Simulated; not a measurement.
# BaSe4S (built on the sites of a database entry of BaSO4): a soft mode frozen in, part 2 of 3

Aim: this structure of BaSe4S (built on the sites of a database entry of BaSO4) is to be tested for unstable modes, and one is followed downhill.

DFT PBEsol, scalar-relativistic, plane waves, norm-conserving pseudopotentials.

So far. Step 4 (The mode frozen in, largest atomic shift 0.6 Å): The run ends at a pressure of -2.93 GPa, with forces up to 0.72 eV/Å. Step 5 (Energy along the mode, all amplitudes (two of the runs …): The lowest of the steps tried is the last one, at 0.6 Å, 143 meV/atom below the parent; the bottom of the well need not coincide with a step.

The structure was built from a prototype and need not be the compound's stable phase.

**6. Relaxation from the frozen mode**

Starting from the lowest point found, all atoms and the cell are let go, so that strain and other modes of the same symmetry can join in.

Contents of input.yaml:

```yaml
crystal:
  lattice:
    - [0.0, 4.7011456415, 4.7011456415]
    - [4.7011456415, 0.0, 4.7011456415]
    - [4.7011456415, 4.7011456415, 0.0]
  atoms:
    - { symbol: Ba, position: [0.5, 0.5, 0.5] }
    - { symbol: S, position: [0.0, 0.0, 0.0] }
    - { symbol: Se, position: [0.1377626498, 0.047515697, 0.2280096026] }
    - { symbol: Se, position: [0.5867120506, 0.2280096026, 0.047515697] }
    - { symbol: Se, position: [0.047515697, 0.5867120506, 0.1377626498] }
    - { symbol: Se, position: [0.2280096026, 0.1377626498, 0.5867120506] }
kpoints:
  mp_grid: { grid: [8, 8, 8] }
hamiltonian:
  xc: pbesol
  pseudopotentials: { kind: nc }
scf:
  occupations: { method: methfessel_paxton, width: 0.2 }
output:
  forces: true
  stress: true
  eigenvalues: true
relax:
  adjacent_minimum: "off"
  f_tol: 0.002
  max_steps: 120
  cell: { stress_tol: 0.03 }
```

Run with:

```sh
dft run input.yaml --threads 8 --pin off --max-ram 14336MiB --backend cpu --events-out ev --progress --plain --runs-dir out
```

Numbers of over 12 decimals in the logs are rounded to 6 here.

Log:

```text
[...]
Crystal: 6 atoms, lattice volume = 207.798 Å³
Basis set: ecut = 1170.089609 eV, 18883 PW (Γ), exchange–correlation on 150×150×150 points (8 copies of the dense FFT grid, shifted against one another)
Bands: 48, of which v1, the nominal top of the filled ones, is band 40 counted from 1 (39 counted from 0)
Symmetry: 4 space group operations
[...]
k-points: 78 of 512 (time reversal used)
[...]
SCF iter   1: F=—  HF=-14250.225160 eV  |F-HF|=—  |Δ(HF+E_count)|=         —  Δρ=4.44e-2  dr2=1.39e1  ethr=3.10e-3  ⟨swp⟩=19.2  Hψ=24810  notcnv=0  defer=11
[...]
SCF iter  10: F=-14246.376901 eV  HF=-14246.376901 eV  |F-HF|=7.14e-8  |Δ(HF+E_count)|=   1.11e-6  S|Δr|=    0.00e0  Δρ=2.38e-6  dr2=1.15e-8  ethr=1.25e-10  ⟨swp⟩=25.9  Hψ=27086  notcnv=0
SCF 1 converged in 10 iterations: F = -14246.376901 eV  dr2 = 1.15e-8
relax step   1: F+E_penalty+E_count = -14246.37690148 eV  Δ(F+E_penalty+E_count) = +0.000e0 eV  max|allowed force component| = 4.660e-1 eV/Å  Δτ_max = 0.0000 Å  P = -2.927 GPa  Ω = 207.798 Å³  (10 SCF iters, dr2 threshold 1.00e-7 eV, accepted)
Crystal: 6 atoms, lattice volume = 193.147 Å³
Basis set: ecut = 1170.089609 eV, 17517 PW (Γ), exchange–correlation on 150×150×150 points (8 copies of the dense FFT grid, shifted against one another)
[...]
iter 1 solved again at ethr=4.77e-4 eV; its pass at ethr=3.10e-3 eV (dr2=3.82e-1 eV) is discarded
[...]
SCF iter   8: F=-14247.099130 eV  HF=-14247.099130 eV  |F-HF|=2.81e-7  |Δ(HF+E_count)|=   2.81e-6  S|Δr|=    0.00e0  Δρ=6.40e-6  dr2=1.22e-7  ethr=7.50e-10  ⟨swp⟩=17.3  Hψ=20849  notcnv=0
SCF 2 converged in 8 iterations: F = -14247.099130 eV  dr2 = 1.22e-7
relax step   2: F+E_penalty+E_count = -14247.09913028 eV  Δ(F+E_penalty+E_count) = -7.222e-1 eV  max|allowed force component| = 3.376e-1 eV/Å  Δτ_max = 0.1957 Å  P = -1.297 GPa  Ω = 193.147 Å³  energy of the carried Pulay correction = +5.403e-4 eV  (8 SCF iters, dr2 threshold 6.00e-7 eV, accepted)
Crystal: 6 atoms, lattice volume = 181.333 Å³
Basis set: ecut = 1170.089609 eV, 16491 PW (Γ), exchange–correlation on 150×150×150 points (8 copies of the dense FFT grid, shifted against one another)
[...]
SCF iter   7: F=-14247.429408 eV  HF=-14247.429407 eV  |F-HF|=1.16e-6  |Δ(HF+E_count)|=   8.31e-6  S|Δr|=    0.00e0  Δρ=1.04e-5  dr2=4.73e-7  ethr=7.50e-10  ⟨swp⟩=18.3  Hψ=22496  notcnv=0
SCF 3 converged in 7 iterations: F = -14247.429408 eV  dr2 = 4.73e-7
relax step   3: F+E_penalty+E_count = -14247.42940787 eV  Δ(F+E_penalty+E_count) = -3.303e-1 eV  max|allowed force component| = 3.967e-1 eV/Å  Δτ_max = 0.1429 Å  P = +0.424 GPa  Ω = 181.333 Å³  energy of the carried Pulay correction = +1.006e-3 eV  (7 SCF iters, dr2 threshold 6.00e-7 eV, accepted)
[... from here on, the SCF cycles and remarks between the steps are left out ...]
relax step   4: F+E_penalty+E_count = -14247.53429711 eV  Δ(F+E_penalty+E_count) = -1.049e-1 eV  max|allowed force component| = 1.930e-1 eV/Å  Δτ_max = 0.0875 Å  P = +1.055 GPa  Ω = 175.077 Å³  energy of the carried Pulay correction = +1.264e-3 eV  (7 SCF iters, dr2 threshold 6.00e-7 eV, accepted)
relax step   5: F+E_penalty+E_count = -14247.58347277 eV  Δ(F+E_penalty+E_count) = -4.918e-2 eV  max|allowed force component| = 1.602e-1 eV/Å  Δτ_max = 0.0289 Å  P = +0.488 GPa  Ω = 177.228 Å³  energy of the carried Pulay correction = +1.174e-3 eV  (6 SCF iters, dr2 threshold 6.00e-7 eV, accepted)
relax step   6: F+E_penalty+E_count = -14247.61974901 eV  Δ(F+E_penalty+E_count) = -3.628e-2 eV  max|allowed force component| = 7.861e-2 eV/Å  Δτ_max = 0.0789 Å  P = +0.517 GPa  Ω = 177.916 Å³  energy of the carried Pulay correction = +1.146e-3 eV  (7 SCF iters, dr2 threshold 6.00e-7 eV, accepted)
relax step   7: F+E_penalty+E_count = -14247.62513259 eV  Δ(F+E_penalty+E_count) = -5.384e-3 eV  max|allowed force component| = 2.943e-2 eV/Å  Δτ_max = 0.0209 Å  P = -0.153 GPa  Ω = 179.560 Å³  energy of the carried Pulay correction = +1.078e-3 eV  (6 SCF iters, dr2 threshold 6.00e-7 eV, accepted)
relax step   8: F+E_penalty+E_count = -14247.62571550 eV  Δ(F+E_penalty+E_count) = -5.829e-4 eV  max|allowed force component| = 6.487e-3 eV/Å  Δτ_max = 0.0053 Å  P = -0.020 GPa  Ω = 179.072 Å³  energy of the carried Pulay correction = +1.098e-3 eV  (5 SCF iters, dr2 threshold 8.97e-8 eV, accepted)
relax step   9: F+E_penalty+E_count = -14247.62573229 eV  Δ(F+E_penalty+E_count) = -1.678e-5 eV  max|allowed force component| = 2.965e-3 eV/Å  Δτ_max = 0.0014 Å  P = +0.013 GPa  Ω = 178.964 Å³  energy of the carried Pulay correction = +1.102e-3 eV  (6 SCF iters, dr2 threshold 2.63e-9 eV, accepted)
relax step  10: F+E_penalty+E_count = -14247.62573596 eV  Δ(F+E_penalty+E_count) = -3.668e-6 eV  max|allowed force component| = 1.038e-4 eV/Å  Δτ_max = 0.0005 Å  P = -0.000 GPa  Ω = 178.991 Å³  energy of the carried Pulay correction = +1.101e-3 eV  (6 SCF iters, dr2 threshold 5.50e-10 eV, accepted)
Basis set: ecut = 1170.089609 eV, 16277 PW (Γ), exchange–correlation on 160×144×144 points (8 copies of the dense FFT grid, shifted against one another)
[...]
SCF iter   1: F=—  HF=-14247.625425 eV  |F-HF|=—  |Δ(HF+E_count)|=         —  Δρ=7.63e-5  dr2=3.89e-7  ethr=9.01e-7  ⟨swp⟩=6.5  Hψ=34631  notcnv=0
eigensolver tolerance schedule: the retry pair's looser diagonalisation over-reported the residual by 1852.06 of it (diagonalisation noise at 1.17 of the residual, at the tolerance the schedule requests for it); recorded, not acted on — ethr = c·dr2/N_el stays at c = 1.0e-1
SCF iter   2: F=—  HF=-14247.625154 eV  |F-HF|=—  |Δ(HF+E_count)|=   2.71e-4  S|Δr|=    0.00e0  Δρ=3.90e-5  dr2=1.04e-7  ethr=4.86e-10  ⟨swp⟩=3.2  Hψ=7483  notcnv=0
[...]
SCF iter   6: F=-14247.625156 eV  HF=-14247.625156 eV  |F-HF|=3.64e-12  |Δ(HF+E_count)|=  2.00e-11  S|Δr|=    0.00e0  Δρ=3.48e-8  dr2=2.79e-12  ethr=1.00e-12  ⟨swp⟩=17.7  Hψ=25566  notcnv=0
SCF 11 converged in 6 iterations: F = -14247.625156 eV  dr2 = 2.79e-12
relax step  11: F+E_penalty+E_count = -14247.62515583 eV  Δ(F+E_penalty+E_count) = +5.801e-4 eV  max|allowed force component| = 9.483e-5 eV/Å  Δτ_max = 0.0000 Å  P = +0.008 GPa  Ω = 178.991 Å³  stress off target by 1.22e-2 GPa  SCF on the basis re-selected at this cell (its energy is not comparable with the rows above)  (6 SCF iters)
basis re-selected at this cell: Δ(F+E_penalty+E_count) = +5.801e-4 eV, ΔP = +0.008 GPa vs the last step (what re-selecting the basis moved, of the pressure what is left beyond the Pulay correction that the steps carried, after the strain that the cell walked since its last selection, with what the two solves' SCF thresholds leave and, on support functions, any second-order correction that the steps lacked; it is no measure of the basis error at this ecutwfc). The dense FFT grid was sized anew with the basis: this SCF ran on 80×72×72 points, the steps before it on 75×75×75, so part of this shift can come from that change (see relax.cell in the input reference). [rest of the remark cut]
SCF converged after 6 iterations
[...]
Free energy (F): -14247.625156 eV
[...]
Internal energy: -14247.625157 eV  (E = F + TS)
E sigma→0 (E₀):  -14247.625156 eV
Entropy (-TS):   0.000001 eV (0.000 meV/atom)
Fermi energy:    7.062391 eV
[...]
--- Forces (eV/Å), atoms counted from 1 ---
  atom   1  Ba    -0.00000000     0.00000000     0.00000000
  atom   2  S      0.00000000    -0.00000000    -0.00000000
  atom   3  Se    -0.00009483     0.00002430    -0.00005462
  atom   4  Se    -0.00009483    -0.00002430     0.00005462
  atom   5  Se     0.00009483    -0.00005462    -0.00002430
  atom   6  Se     0.00009483     0.00005462     0.00002430
  max |Σ_I F_I| component: 1.68e-16 eV/Å
--- Stress (GPa, compression-positive) ---
       -0.001869      -0.000000       0.000000
       -0.000000       0.012243       0.000000
        0.000000      -0.000000       0.012243
  P = ⅓ Tr σ = 0.0075 GPa (0.075 kbar)
--- Band table (eV; the first three rows and the last of 78) ---
  k-point 0: bands = [... 36 lower, 5.3951, 5.5568, 6.3592, 6.3592, 7.9771, 8.9907, 8.9907, 9.0069, ... 4 higher]
  k-point 1: bands = [... 36 lower, 5.3953, 5.7086, 6.2105, 6.2748, 8.0691, 8.8548, 8.9894, 9.1529, ... 4 higher]
  k-point 2: bands = [... 36 lower, 5.3580, 5.6609, 5.9953, 6.2112, 8.1204, 8.8187, 9.0592, 9.2913, ... 4 higher]
  k-point 77: bands = [... 36 lower, 5.2163, 5.7614, 5.9653, 6.1442, 7.6833, 8.8508, 8.9321, 9.4771, ... 4 higher]
--- Relaxed structure (10 steps of the walk, 10 accepted, 1 SCFs on fresh bases) ---
  F+E_penalty+E_count = -14247.62515583 eV   max|allowed force component| = 9.483e-5 eV/Å   (the final SCF, on the basis selected at the relaxed cell)
  cell:  # Å, volume = 178.9906 Å³
    - [0, 4.811777, 4.811777]
    - [3.865354, 0, 4.811777]
    - [3.865354, 4.811777, 0]
  atoms:
    - { symbol: Ba, position: [0.500000, 0.5, 0.500000] }
    - { symbol: S, position: [5.804064956709652e-19, 0, 0] }
    - { symbol: Se, position: [0.102371, 0.054410, 0.284635] }
    - { symbol: Se, position: [0.558585, 0.284635, 0.054410] }
    - { symbol: Se, position: [0.054410, 0.558585, 0.102371] }
    - { symbol: Se, position: [0.284635, 0.102371, 0.558585] }
```

It took 6.7 min on 8 threads of Arm Neoverse V2, shared host; peak memory 3.4 GiB.

The steps of the relaxation:

```
step  energy less that of the first step (eV)  largest force component (eV/Å)  pressure (GPa)  volume (Å³)
   1                                   0.0000                          0.4660           -2.93       207.80
   2                                  -0.7222                          0.3376           -1.30       193.15
   3                                  -1.0525                          0.3967            0.42       181.33
   4                                  -1.1574                          0.1930            1.06       175.08
   5                                  -1.2066                          0.1602            0.49       177.23
   6                                  -1.2428                          0.0786            0.52       177.92
   7                                  -1.2482                          0.0294           -0.15       179.56
   8                                  -1.2488                          0.0065           -0.02       179.07
   9                                  -1.2488                          0.0030            0.01       178.96
  10                                  -1.2488                          0.0001            0.00       178.99
 11*                                  -1.2483                          0.0001            0.01       178.99
```

Relaxation steps marked * repeat the geometry before them on a plane-wave basis chosen anew for their cell, so energy and pressure can jump there.

Forces are held to the 4 operations that the run works with; a distortion that breaks them can't arise in this run.

```
     cell as run  before  after   change
           a (Å)   6.648  6.805   +2.4 %
           b (Å)   6.648  6.172   -7.2 %
           c (Å)   6.648  6.172   -7.2 %
           α (°)   60.00  66.91  +11.5 %
           β (°)   60.00  56.55   -5.8 %
           γ (°)   60.00  56.55   -5.8 %
volume (Å³/atom)   34.63  29.83  -13.9 %
```

The atoms that moved most (Å, as changes of fractional coordinates times the final cell):

```
atom      dx      dy      dz  length
 Se4   0.246  -0.102   0.137   0.299
 Se5  -0.246  -0.137  -0.102   0.299
 Se6  -0.246   0.137   0.102   0.299
 Se3   0.246   0.102  -0.137   0.299
```

This step gave:

```yaml
pressure: 0.007539 GPa
volume_per_atom: 29.83 Å³
gap_on_the_k_mesh: 1.269 eV
```

The distorted start has space group I-4; the relaxation ends in I-4.

**7. The new phase in its own primitive cell**

The relaxed structure is symmetrised, reduced to its primitive cell and relaxed tightly, as its phonons need.

Contents of input.yaml:

```yaml
crystal:
  lattice:
    - [-3.4024401076, 3.4024401076, 3.8653541959]
    - [3.4024401076, -3.4024401076, 3.8653541959]
    - [3.4024401076, 3.4024401076, -3.8653541959]
  atoms:
    - { symbol: Ba, position: [0.5, 0.5, 0.0] }
    - { symbol: S, position: [0.0, 0.0, 0.0] }
    - { symbol: Se, position: [0.2846346793, 0.8976293931, 0.8432197782] }
    - { symbol: Se, position: [0.0544096149, 0.4414149011, 0.1567802218] }
    - { symbol: Se, position: [0.1023706069, 0.9455903851, 0.3870052863] }
    - { symbol: Se, position: [0.5585850989, 0.7153653207, 0.6129947137] }
kpoints:
  mp_grid: { grid: [6, 6, 6] }
hamiltonian:
  xc: pbesol
  pseudopotentials: { kind: nc }
scf:
  occupations: { method: fixed }
output:
  forces: true
  stress: true
  eigenvalues: true
relax:
  adjacent_minimum: "off"
  f_tol: 0.001
  max_steps: 60
  cell: { stress_tol: 0.01 }
```

Log:

```text
[...]
Crystal: 6 atoms, lattice volume = 178.991 Å³
Basis set: ecut = 1170.089609 eV, 16277 PW (Γ), exchange–correlation on 144×144×144 points (8 copies of the dense FFT grid, shifted against one another)
Bands: 48, of which v1, the nominal top of the filled ones, is band 40 counted from 1 (39 counted from 0)
Symmetry: 4 space group operations
[...]
cell:  # Å, volume = 179.0338 Å³
    - [-3.403038, 3.403038, 3.864927]
    - [3.403038, -3.403038, 3.864927]
    - [3.403038, 3.403038, -3.864927]
  atoms:
    - { symbol: Ba, position: [0.5, 0.5, 0] }
    - { symbol: S, position: [0, 0, 0] }
    - { symbol: Se, position: [0.284595, 0.897623, 0.843195] }
    - { symbol: Se, position: [0.054428, 0.441400, 0.156805] }
    - { symbol: Se, position: [0.102377, 0.945572, 0.386972] }
    - { symbol: Se, position: [0.558600, 0.715405, 0.613028] }
[key lines of the parts left out:]
SCF converged after 7 iterations
Free energy (F): -14247.625132 eV
Fermi energy:    6.411719 eV
P = ⅓ Tr σ = -0.0025 GPa (-0.025 kbar)
```

It took 49 s on 8 threads; peak memory 2.2 GiB.

Little changed from the start: no atom moved by 0.005 Å and no cell edge by 0.1 %.

This step gave:

- pressure: -0.002466 GPa
- gap on the k-mesh: 1.316 eV
- volume per atom: 29.84 Å³
- direct gap on mesh: 1.571 eV

The largest force component left is 0.79 meV/Å and the pressure is -0.002 GPa, within the tolerances set. The cell now holds 29.84 Å³/atom.

[end of part 2 of 3]

[Logs are printed without paths, hosts, clocks, repeated set-up lines and the standing remarks that a program may print on its own settings, such as how far it seeks lower states.]

[Hosts, paths, dates, database ids (printed as entryN), source tags and the programs' standing remarks are cut or masked in the printed files.]
